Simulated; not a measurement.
```
! title: BaNiGe in the AlB2 type: Migdal–Eliashberg transition temperature
! method: DFT PBE, scalar-relativistic, plane waves, PAW; PAW set soft_1
! program: unnamed code
! settings of one run: cutoff 420 eV, 9×9×6 k-mesh, Methfessel-Paxton occupations, smearing width 0.2 eV, 12×12×8 scattering mesh, 3×3×2 q-mesh, PAW set soft 1
! cost: 9 runs, 35 min in all on 4 threads of Arm Neoverse V1, shared host (the runs of this entry)
! notes: The structure was built from a prototype and need not be the compound’s stable phase. This run has no spin polarisation, although Ni can carry a moment. The program’s warnings: eigensolver not converged and phonon interpolation lacks quadrupole term. The resistivity is not converged: the component that moves most changes by 182 % between the two finest meshes at 300 K. The structure is a hand-built model. By the run’s own test λ is not converged in the fine mesh: it moves by 17 % between the two finest. The run’s transport test calls it not converged in the mesh; ρ(300 K) moves by 182 % in the component that moves most. [rest of the remark cut]
! meshes: q 3×3×2, k 9×9×6, scattering 12×12×8
! coupling constant λ: 0.712
! log mean phonon energy ħω_log: 10.1 meV
! Allen–Dynes Tc at μ* = 0.1: 4.43 K
! Allen–Dynes Tc at μ* = 0.13: 3.4 K
! anisotropic Eliashberg Tc at μ* = 0.1: 4.34 K
! anisotropic Eliashberg Tc at μ* = 0.13: 3.3 K
CELL_PARAMETERS angstrom
4.16478 0.00000 0.00000
-2.08239 3.60680 0.00000
0.00000 0.00000 4.99735
ATOMIC_POSITIONS crystal
Ba 0.00000 0.00000 0.00000
Ge 0.33333 0.66667 0.50000
Ni 0.66667 0.33333 0.50000
```

[Logs are printed without paths, hosts, clocks, repeated set-up lines and the standing remarks that a program may print on its own settings, such as how far it seeks lower states.]

[Hosts, paths, dates, database ids (printed as entryN), source tags and the programs' standing remarks are cut or masked in the printed files.]
